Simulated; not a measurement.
# Pd(111) / 5.5 Å vacuum / Au(111) under bias

Aim: the current through Pd(111) / 5.5 Å vacuum / Au(111) against voltage, with the density solved under bias.

Calculated with an electronic-structure code; plane-wave DFT, PBE, PAW files; density and current solved under bias between two reservoirs (Landauer), atoms on ideal sites; PAW set soft_1.

### Step 1. The structure

The cell holds 21 atoms: 11 Pd and 10 Au. Its edges and angles: a = 2.751 Å, b = 2.751 Å, c = 65.252 Å, α = 90.0°, β = 90.0°, γ = 120.0°. It derives from Pd and Au. Regions: left lead, 11 atoms (11 Pd); right lead, 10 atoms (10 Au). Vacuum lies along c.

### Step 2. Current against voltage

The density is solved on a 8×8 mesh with one point along the slab's normal, since vacuum closes the cell; the transmission takes a finer 18×18 mesh, because tunnelling weighs small parts of the zone. The current is taken at 300 K, and the energy step of 0.036 eV resolves that Fermi function; the density is filled with the wider smearing of 0.1 eV, which the coarser mesh needs. The outer part of each lead acts as a reservoir. Both signs of the bias are run because the two electrodes differ.

Contents of input.yaml:

```yaml
crystal:
  lattice:
    - [2.7505039575, 0.0, 0.0]
    - [-1.3752519787, 2.3820063004, 0.0]
    - [0.0, 0.0, 65.2520283101]
  atoms:
    - { symbol: Pd, position: [0.0, 0.0, 0.1072763588] }
    - { symbol: Pd, position: [0.3333333333, 0.6666666667, 0.1416933284] }
    - { symbol: Pd, position: [0.6666666667, 0.3333333333, 0.1761102981] }
    - { symbol: Pd, position: [0.0, 0.0, 0.2105272677] }
    - { symbol: Pd, position: [0.3333333333, 0.6666666667, 0.2449442373] }
    - { symbol: Pd, position: [0.6666666667, 0.3333333333, 0.279361207] }
    - { symbol: Pd, position: [0.0, 0.0, 0.3137781766] }
    - { symbol: Pd, position: [0.3333333333, 0.6666666667, 0.3481951462] }
    - { symbol: Pd, position: [0.6666666667, 0.3333333333, 0.3826121159] }
    - { symbol: Pd, position: [0.0, 0.0, 0.4170290855] }
    - { symbol: Pd, position: [0.3333333333, 0.6666666667, 0.4514460551] }
    - { symbol: Au, position: [0.0, 0.0, 0.5357346228] }
    - { symbol: Au, position: [0.3333333333, 0.6666666667, 0.5754000693] }
    - { symbol: Au, position: [0.6666666667, 0.3333333333, 0.6150655158] }
    - { symbol: Au, position: [0.0, 0.0, 0.6547309622] }
    - { symbol: Au, position: [0.3333333333, 0.6666666667, 0.6943964087] }
    - { symbol: Au, position: [0.6666666667, 0.3333333333, 0.7340618552] }
    - { symbol: Au, position: [0.0, 0.0, 0.7737273017] }
    - { symbol: Au, position: [0.3333333333, 0.6666666667, 0.8133927482] }
    - { symbol: Au, position: [0.6666666667, 0.3333333333, 0.8530581947] }
    - { symbol: Au, position: [0.0, 0.0, 0.8927236412] }
kpoints:
  mp_grid: { grid: [8, 8, 1] }
hamiltonian:
  xc: pbe
  pseudopotentials: { kind: paw, paw: { folder: soft_1 } }
scf:
  occupations: { method: fermi_dirac, width: 0.1 }
  max_iter: 80
output:
  current_voltage:
    leads: [[4, 5], [15, 16]]
    bias: [0.8, -0.8, 1.6, -1.6]
    kmesh: [18, 18]
    de: 0.036
    electrode_ends: [10, 11]
  write_potential: true
  write_density: true
  volumetric_format: npy
  elf: true
```

Command:

```sh
$ dft run input.yaml --threads 4 --pin off --max-ram 15360MiB --backend cpu --events-out ev --progress --plain --runs-dir out
```

Numbers of over 12 decimals in the logs are rounded to 6 here.

Log:

```text
Engine: dft, aarch64-unknown-linux-gnu
Pseudopotentials: kind: paw
Pseudopotential: Pd, paw, valence charge 18, recommended cutoff 420 eV (normal), soft_1/Pd.paw
Pseudopotential: Au, paw, valence charge 19, recommended cutoff 420 eV (normal), soft_1/Au.paw
Functional definition: PBE
  parameter kappa = 0.804
  parameter beta = 0.066725
  exchange = pbe_x(kappa = kappa, mu = beta*pi^2/3)
  correlation = pbe_c(beta = beta)
Crystal: 21 atoms, lattice volume = 427.513 Å³
Basis set: ecut = 420 eV, 8373 PW (Γ)
Bands: 233, of which v1, the nominal top of the filled ones, is band 194 counted from 1 (193 counted from 0)
Symmetry: 6 space group operations
Space group: P3m1 (ITA 156), of the structure as read, at distance tolerance 7.5e-5 Å
k-points: 10 of 64 (time reversal used)
Non-local potential: Pd, projectors of the file, l = 0: 2, l = 1: 2, l = 2: 2, l = 3: 1
Non-local potential: Au, projectors of the file, l = 0: 3, l = 1: 2, l = 2: 2, l = 3: 1
PAW form: soft (Blöchl's): semilocal exchange-correlation on the pseudo side does not see the compensation charge
PAW one-centre angular grid: Pd, 590 points (default); XC on 64 Gauss nodes
PAW one-centre angular grid: Au, 590 points (default); XC on 64 Gauss nodes
Initial wavefunctions: pseudopotential atomic-orbital guess
Functional: x = pbe(κ = 0.804, μ = 0.219515), c = pbe(β = 0.066725)
SCF iter   1: F=—  HF=-208227.805402 eV  |F-HF|=—  |Δ(HF+E_count)|=         —  Δρ=1.33e-1  dr2=2.57e3  ethr=3.10e-3  ⟨swp⟩=5.8  Hψ=8331  notcnv=0  defer=99
preconditioner: auto → LDOS  [metal: Δε(μ)=0.011 eV  Ē_g=8.788 eV  σ=0.100 eV  W_gap=0.03  n_scr=120 (ndim 8)  ℏωp=26.6 eV  f_vac=0.213  D(μ)=25.66/eV (n_scr^D=314)  β→1.0]
SCF iter   2: F=—  HF=-208227.546580 eV  |F-HF|=—  |Δ(HF+E_count)|=   2.59e-1  Δρ=1.26e-1  dr2=7.63e1  ethr=3.10e-3  ⟨swp⟩=3.0  Hψ=5675  notcnv=0  defer=180
SCF iter   3: F=—  HF=-208211.949321 eV  |F-HF|=—  |Δ(HF+E_count)|=    1.56e1  Δρ=1.01e-2  dr2=4.14e1  ethr=3.10e-3  ⟨swp⟩=2.6  Hψ=4787  notcnv=0  defer=229
SCF iter   4: F=—  HF=-208211.828668 eV  |F-HF|=—  |Δ(HF+E_count)|=   1.21e-1  Δρ=4.84e-3  dr2=1.34e0  ethr=3.10e-3  ⟨swp⟩=1.9  Hψ=2528  notcnv=0  defer=208
SCF iter   5: F=—  HF=-208211.837636 eV  |F-HF|=—  |Δ(HF+E_count)|=   8.97e-3  Δρ=2.61e-3  dr2=1.25e-1  ethr=3.45e-4  ⟨swp⟩=2.1  Hψ=3133  notcnv=0  defer=206
SCF iter   6: F=—  HF=-208211.838067 eV  |F-HF|=—  |Δ(HF+E_count)|=   4.31e-4  Δρ=9.75e-4  dr2=1.57e-1  ethr=3.22e-5  ⟨swp⟩=2.0  Hψ=3036  notcnv=0  defer=206
SCF iter   7: F=—  HF=-208211.838151 eV  |F-HF|=—  |Δ(HF+E_count)|=   8.39e-5  Δρ=4.54e-4  dr2=2.26e-2  ethr=3.22e-5  ⟨swp⟩=1.0  Hψ=2124  notcnv=0  defer=206
SCF iter   8: F=—  HF=-208211.838046 eV  |F-HF|=—  |Δ(HF+E_count)|=   1.05e-4  Δρ=2.08e-4  dr2=5.64e-3  ethr=5.82e-6  ⟨swp⟩=1.8  Hψ=2505  notcnv=0  defer=206
SCF iter   9: F=—  HF=-208211.838007 eV  |F-HF|=—  |Δ(HF+E_count)|=   3.86e-5  Δρ=1.05e-4  dr2=6.26e-4  ethr=1.45e-6  ⟨swp⟩=1.7  Hψ=2568  notcnv=0  defer=206
SCF iter  10: F=—  HF=-208211.837982 eV  |F-HF|=—  |Δ(HF+E_count)|=   2.50e-5  Δρ=4.38e-5  dr2=6.08e-5  ethr=1.61e-7  ⟨swp⟩=1.5  Hψ=2483  notcnv=0  defer=206
SCF iter  11: F=—  HF=-208211.838296 eV  |F-HF|=—  |Δ(HF+E_count)|=   3.14e-4  Δρ=1.91e-5  dr2=6.41e-6  ethr=1.57e-8  ⟨swp⟩=1.6  Hψ=2533  notcnv=0  defer=206
SCF iter  12: F=—  HF=-208211.838296 eV  |F-HF|=—  |Δ(HF+E_count)|=   1.88e-7  Δρ=6.83e-6  dr2=6.22e-7  ethr=1.65e-9  ⟨swp⟩=1.9  Hψ=2614  notcnv=0  defer=206
SCF iter  13: F=—  HF=-208211.838296 eV  |F-HF|=—  |Δ(HF+E_count)|=  9.90e-10  Δρ=3.02e-6  dr2=1.08e-7  ethr=2.58e-11  ⟨swp⟩=13.8  Hψ=10846  notcnv=0
SCF iter  14: F=-208211.838296 eV  HF=-208211.838296 eV  |F-HF|=2.78e-8  |Δ(HF+E_count)|=   3.52e-9  Δρ=1.67e-6  dr2=3.03e-8  ethr=2.58e-11  ⟨swp⟩=2.4  Hψ=4562  notcnv=0
SCF 1 converged in 14 iterations: F = -208211.838296 eV  dr2 = 3.03e-8
  greatest PAW one-centre occupation: 1.000 electrons in one spin orbital (limit 2), on the Au atom at site 11 (counted from 0), in its partial waves of l = 0
bias +0 V, iteration  1: dr2 1.45e-1 eV, mean Fermi level 14.5901 eV
bias +0 V, iteration  2: dr2 4.11e-3 eV, mean Fermi level 14.5880 eV
bias +0 V, iteration  3: dr2 1.88e-3 eV, mean Fermi level 14.5913 eV
bias +0 V, iteration  4: dr2 2.10e-4 eV, mean Fermi level 14.5907 eV
bias +0 V, iteration  5: dr2 5.50e-5 eV, mean Fermi level 14.5909 eV
bias +0 V, iteration  6: dr2 7.18e-6 eV, mean Fermi level 14.5909 eV
bias +0 V, iteration  7: dr2 1.38e-6 eV, mean Fermi level 14.5909 eV
bias +0 V, iteration  8: dr2 1.29e-7 eV, mean Fermi level 14.5909 eV
bias +0 V, iteration  9: dr2 3.12e-8 eV, mean Fermi level 14.5909 eV
bias +0.8 V, iteration  1: dr2 2.27e2 eV, mean Fermi level 14.2658 eV
bias +0.8 V, iteration  2: dr2 9.64e1 eV, mean Fermi level 14.4246 eV
bias +0.8 V, iteration  3: dr2 1.19e0 eV, mean Fermi level 14.6336 eV
bias +0.8 V, iteration  4: dr2 5.23e-1 eV, mean Fermi level 14.5909 eV
bias +0.8 V, iteration  5: dr2 2.19e-2 eV, mean Fermi level 14.5945 eV
bias +0.8 V, iteration  6: dr2 2.38e-4 eV, mean Fermi level 14.5943 eV
bias +0.8 V, iteration  7: dr2 8.67e-4 eV, mean Fermi level 14.5939 eV
bias +0.8 V, iteration  8: dr2 2.81e-4 eV, mean Fermi level 14.5938 eV
bias +0.8 V, iteration  9: dr2 1.84e-4 eV, mean Fermi level 14.5941 eV
bias +0.8 V, iteration 10: dr2 2.50e-5 eV, mean Fermi level 14.5940 eV
bias +0.8 V, iteration 11: dr2 2.18e-6 eV, mean Fermi level 14.5940 eV
bias +0.8 V, iteration 12: dr2 7.39e-8 eV, mean Fermi level 14.5940 eV
bias -0.8 V, iteration  1: dr2 8.62e-3 eV, mean Fermi level 14.5880 eV
bias -0.8 V, iteration  2: dr2 1.05e-2 eV, mean Fermi level 14.5868 eV
bias -0.8 V, iteration  3: dr2 8.13e-5 eV, mean Fermi level 14.5876 eV
bias -0.8 V, iteration  4: dr2 9.58e-6 eV, mean Fermi level 14.5882 eV
bias -0.8 V, iteration  5: dr2 8.12e-6 eV, mean Fermi level 14.5883 eV
bias -0.8 V, iteration  6: dr2 3.58e-7 eV, mean Fermi level 14.5884 eV
bias -0.8 V, iteration  7: dr2 1.86e-7 eV, mean Fermi level 14.5883 eV
bias -0.8 V, iteration  8: dr2 3.00e-8 eV, mean Fermi level 14.5884 eV
bias +1.6 V, iteration  1: dr2 2.23e-2 eV, mean Fermi level 14.5976 eV
bias +1.6 V, iteration  2: dr2 9.18e-3 eV, mean Fermi level 14.5979 eV
bias +1.6 V, iteration  3: dr2 1.00e-3 eV, mean Fermi level 14.5991 eV
bias +1.6 V, iteration  4: dr2 6.63e-5 eV, mean Fermi level 14.5990 eV
bias +1.6 V, iteration  5: dr2 1.29e-4 eV, mean Fermi level 14.5989 eV
bias +1.6 V, iteration  6: dr2 4.17e-6 eV, mean Fermi level 14.5989 eV
bias +1.6 V, iteration  7: dr2 1.17e-6 eV, mean Fermi level 14.5989 eV
bias +1.6 V, iteration  8: dr2 1.98e-7 eV, mean Fermi level 14.5989 eV
bias +1.6 V, iteration  9: dr2 5.09e-8 eV, mean Fermi level 14.5989 eV
bias -1.6 V, iteration  1: dr2 4.33e-2 eV, mean Fermi level 14.5844 eV
bias -1.6 V, iteration  2: dr2 3.23e-3 eV, mean Fermi level 14.5855 eV
bias -1.6 V, iteration  3: dr2 8.23e-4 eV, mean Fermi level 14.5877 eV
bias -1.6 V, iteration  4: dr2 5.45e-4 eV, mean Fermi level 14.5876 eV
bias -1.6 V, iteration  5: dr2 1.30e-4 eV, mean Fermi level 14.5882 eV
bias -1.6 V, iteration  6: dr2 1.63e-5 eV, mean Fermi level 14.5880 eV
bias -1.6 V, iteration  7: dr2 1.31e-6 eV, mean Fermi level 14.5882 eV
bias -1.6 V, iteration  8: dr2 2.03e-7 eV, mean Fermi level 14.5881 eV
bias -1.6 V, iteration  9: dr2 2.39e-8 eV, mean Fermi level 14.5881 eV
transmission: 123 of 1221 steps passed
transmission: 245 of 1221 steps passed
[...]
transmission: 1295 of 1295 steps passed
WARN: The output density's exchange-correlation potential varies sharply where the density is thin. Do not read a vacuum level from v_tot or v_xc, or from such a field of the output density. On a cell that repeats whose density bears no net charge and no dipole along the vacuum's axis use v_es (v_loc + v_h of the components); under efield.dipole_correction with no amplitude use v_es + v_field, which holds any externa [...]
SCF converged after 14 iterations
Free energy (F): -208211.838296 eV
Harris-Foulkes:  -208211.838296 eV  (|F-HF|=2.78e-8)
Internal energy: -208211.035761 eV  (E = F + TS)
E sigma→0 (E₀):  -208211.437028 eV
Entropy (-TS):   -0.802536 eV (-38.216 meV/atom)
Fermi energy:    14.584922 eV
--- Per-component energies (eV) ---
  E_band       = -5794.624146
  E_kinetic    = 10724.536793
  E_local      = -627551.869353  (includes V_loc(G=0)·N_el)
  E_nonlocal   = 5056.586021
  E_hartree    = 309588.654963
  E_xc         = -3680.368431
  E_vxc        = -4546.588599  (∫ρ·V_xc dr)
  E_paw        = -139235.460245  (= ΣΔE_a)
  E_vpaw       = -8654.637171  (= ΣTr[D̂ρ^β])
  E_aug_tail   = 0.018331  (compensation charges beyond the density's cutoff)
  E_ewald      = 236886.866161
  E_smearing   = -0.802536  (= −TS)
  E_closure    = 0.000000  (closes the sum)
  Σ components = -208211.838296   (vs F -208211.838296, Δ=0.00e0)
--- Band table (eV; the first three rows and the last of 10) ---
  k-point 0: bands = [... 190 lower, 13.3249, 13.3249, 13.4101, 13.4370, 13.4370, 13.5535, 13.6146, 13.6146, ... 35 higher]
  k-point 1: bands = [... 190 lower, 13.2440, 13.3543, 13.3936, 13.4342, 13.4791, 13.5085, 13.6456, 13.6538, ... 35 higher]
  k-point 2: bands = [... 190 lower, 13.4669, 13.5558, 13.5784, 13.6491, 13.6930, 13.7899, 13.9136, 14.0492, ... 35 higher]
  k-point 9: bands = [... 190 lower, 17.2833, 17.4560, 17.4642, 17.7140, 17.7909, 18.1203, 18.1868, 18.5686, ... 35 higher]
--- Current–voltage curve ---
  leads      : [4, 5] from 7.00 to 29.46 and [15, 16] from 34.96 to 58.25 Å, reservoirs outside 21.29 and 43.43
  electrodes : end at 29.46 and 34.96 Å
  density    : 261 bands, filled at a thermal energy of 1.000e-1 eV; current at 300 K
  bias (V)   current (A)   every other point   every other energy   edges, levels   drop (V)   electrons moved   misfit (meV)   iterations
        +0      0.0000e0            0.0000e0             0.0000e0        0.0000e0     +0.000            0.00e0           68.2   9
      +0.8     4.7965e-7           4.4408e-7            4.7959e-7       3.4520e-9     +0.791           1.01e-2           66.4   12
      -0.8    -4.6895e-7          -4.6922e-7           -4.6892e-7      1.1846e-11     -0.796          -1.03e-2           69.6   8
      +1.6     1.0196e-6           9.6230e-7            1.0233e-6       1.3919e-9     +1.586           2.05e-2           66.2   9
      -1.6    -1.1037e-6          -1.1089e-6           -1.1037e-6      1.3667e-11     -1.589          -1.97e-2           70.2   9
  At 0 V the conductance is 5.5950e-7 S, 8.5397e12 S/m².
```

Wall time 12 min (4 threads of Arm Neoverse V1, shared host); peak memory 3.1 GiB.

The column dr2 measures how far the density is from self-consistency, as an energy; F and HF (Harris–Foulkes) agree once it is small.

This step gave:

```
free energy                               : -208211.8383 eV
energy at zero smearing                   : -208211.4370 eV
Fermi energy                              : 14.58 eV
conductance at 0 V                        : 8.54e12 S/m²
conductance at 0 V per cell               : 0.007221 G₀
current at 0.8 V                          : 4.80e-7 A
voltage drop at 0.8 V                     : 0.7908 V
current at -0.8 V                         : -4.69e-7 A
voltage drop at -0.8 V                    : -0.7957 V
current at 1.6 V                          : 1.02e-6 A
voltage drop at 1.6 V                     : 1.586 V
current at -1.6 V                         : -1.10e-6 A
voltage drop at -1.6 V                    : -1.589 V
cell area                                 : 6.552 Å²
I/V at the lowest positive bias, per cell : 0.007738 G₀
```

Cell area 6.552 Å². Table of current through one cell, I by bias:

```csv
bias (V),"current through one cell, I (μA)"
-1.60,-1.10
-0.80,-0.469
0.00,0
0.80,0.480
1.60,1.02
```

Curves for up to five of the biases; the window between the two Fermi levels is ±V/2. Table of transmission per spin, zone mean by energy, zero at the mean Fermi level; read off at these points:

```csv
energy (eV),0 V,0.8 V,-0.8 V,1.6 V,-1.6 V
-1.080,-,-,-,0.0186,0.00688
-0.972,-,-,-,0.00605,0.00675
-0.864,-,-,-,0.00654,0.00634
-0.756,-,-,-,0.00675,0.00647
-0.648,-,0.00853,0.00770,0.0151,0.00668
-0.540,-,0.00812,0.00753,0.0111,0.00659
-0.432,-,0.00811,0.00713,0.00855,0.00684
-0.324,-,0.00894,0.00715,0.00626,0.00735
-0.216,0.00813,0.00896,0.00716,0.0241,0.00810
-0.108,0.00751,0.00847,0.00714,0.00672,0.00875
0.000,0.00724,0.00718,0.00747,0.00664,0.00938
0.108,0.00722,0.00753,0.00728,0.00605,0.00991
0.216,0.00747,0.00720,0.00798,0.00555,0.00951
0.324,-,0.00667,0.00857,0.00745,0.0102
0.432,-,0.00532,0.00921,0.00746,0.0105
0.540,-,0.00470,0.00988,0.00860,0.0102
0.648,-,0.00443,0.0105,0.00956,0.0110
0.756,-,-,-,0.00932,0.0120
0.864,-,-,-,0.00915,0.0131
0.972,-,-,-,0.00949,0.0143
1.080,-,-,-,0.0106,0.0154
```

Open channels of the leads at 0 V, zone mean against energy, zero at the Fermi level:

```csv
energy (eV),channels left,channels right
-0.288,1.98,0.657
-0.252,2.13,0.657
-0.216,2.02,0.657
-0.180,1.94,0.657
-0.144,1.83,0.657
-0.108,1.85,0.657
-0.072,1.59,0.694
-0.036,1.43,0.694
0.000,1.30,0.694
0.036,1.02,0.694
0.072,1.04,0.694
0.108,0.910,0.694
0.144,0.910,0.731
0.180,0.818,0.731
0.216,0.651,0.769
0.252,0.605,0.769
0.288,0.485,0.769
```

Table of Hartree potential energy less that at 0 V, planar mean by z:

```csv
z (Å),0.8 V (eV),-0.8 V (eV),1.6 V (eV),-1.6 V (eV)
5,0.362,-0.362,0.726,-0.722
10,0.403,-0.402,0.808,-0.802
15,0.401,-0.401,0.807,-0.799
20,0.400,-0.401,0.803,-0.799
25,0.403,-0.402,0.805,-0.802
30,0.401,-0.403,0.799,-0.802
35,-0.371,0.377,-0.752,0.736
40,-0.393,0.396,-0.787,0.791
45,-0.389,0.394,-0.782,0.791
50,-0.395,0.395,-0.791,0.792
55,-0.396,0.396,-0.787,0.794
60,-0.370,0.364,-0.740,0.728
65,-0.0218,0.0109,-0.0367,0.0222
```

Electrostatic potential energy in the ca plane at fractional y = 0.000, with atoms of Pd and Au within 0.2 Å of it. With pseudopotentials it is smooth inside the atoms' cores, unlike the true potential.

Values in eV, 5 rows by 16 columns, each cell a mean:
```
 16  15 -12 -27  13  15  18  20  20  16 -23 -18  15  13  16  15
  6   9   9   3  14   3  16  20  20  18   3   5  14  -2  13   7
  0   5  15  14  13  -6  15  20  20  19  13  14  13 -10  11   2
 11  12   2  -9  14   9  17  20  20  18  -8  -4  14   5  14  11
 17  16 -16 -30  13  16  19  20  20  15 -27 -22  15  14  17  16
```
Columns run along c (16.0 Å, from fractional 0.37 to 0.62 of the cell; values clipped at the 3rd and 97th percentile), rows up along a (2.8 Å). Atoms in or near the plane, at fractional coordinates: Pd at (0.42, 0.00), Au at (0.54, 0.00).

Valence density in the ca plane at fractional y = 0.000, with atoms of Pd and Au within 0.2 Å of it. It is the smooth field of the valence electrons, not physical close to the nuclei.

Ten steps, logarithmic in the rise over the least value, from '0' (0 e/Å³) to '9' (15 e/Å³), each cell a mean:
```
11221258996321221100000000147997521122211112
22322236775222222100000000135776321233211123
23432223442223443100000000013443212344321234
34543212221124553100000000012222112355422235
24543222322123443100000000012332112355421234
23332235654222332100000000124665311233321123
12222247886322221100000000137887421222211112
11111258997321111000000000148998521122111112
```
Columns run along c (16.0 Å, from fractional 0.37 to 0.62 of the cell), rows up along a (2.8 Å). Atoms in or near the plane, at fractional coordinates: Pd at (0.42, 0.00), Au at (0.54, 0.00).

ELF in the ca plane at fractional y = 0.000, with atoms of Pd and Au within 0.2 Å of it. It is the smooth field of the valence electrons, not physical close to the nuclei.

Values, 5 rows by 16 columns, each cell a mean:
```
0.19 0.20 0.34 0.37 0.21 0.21 0.16 0.04 0.03 0.26 0.54 0.49 0.19 0.23 0.15 0.20
0.27 0.25 0.25 0.29 0.20 0.31 0.17 0.04 0.02 0.18 0.33 0.30 0.21 0.35 0.22 0.28
0.32 0.30 0.20 0.20 0.22 0.38 0.18 0.04 0.02 0.13 0.25 0.22 0.22 0.41 0.24 0.32
0.23 0.22 0.30 0.36 0.20 0.26 0.16 0.04 0.02 0.21 0.41 0.38 0.20 0.30 0.19 0.25
0.18 0.21 0.33 0.33 0.23 0.21 0.16 0.03 0.04 0.28 0.59 0.54 0.20 0.22 0.14 0.18
```
Columns run along c (16.0 Å, from fractional 0.37 to 0.62 of the cell), rows up along a (2.8 Å). Atoms in or near the plane, at fractional coordinates: Pd at (0.42, 0.00), Au at (0.54, 0.00).

The biased cycles converged, and the potential of a lead differs from one period to the next by at most 70 meV, more than the few hundredths of an eV wanted.

By hand: at 1.6 V the transmission averages 0.00844 per spin between −V/2 and V/2, so I ≈ G0 T V = 7.748×10⁻⁵ S × 0.00844 × 1.6 V = 1.0e-6 A, against 1.0e-6 A from the program's sum.

### Step 3. Differences of the sweep

This step: plane-wave DFT, PBE, PAW files; density and current solved under bias between two reservoirs (Landauer), differences of the sweep; PAW set soft_1.

dI/dV by differences against bias:

```csv
bias (V),dI/dV by differences (G0 a cell)
-1.200,0.0102
-0.400,0.00757
0.400,0.00774
1.200,0.00871
```

Rectification, by row:

```csv
|V| (V),I(+V) / |I(-V)|
0.8,1.023
1.6,0.9238
```

(Continued in part 2 of 2.)

[Logs are printed without paths, hosts, clocks, repeated set-up lines and the standing remarks that a program may print on its own settings, such as how far it seeks lower states.]

[Hosts, paths, dates, database ids (printed as entryN), source tags and the programs' standing remarks are cut or masked in the printed files.]
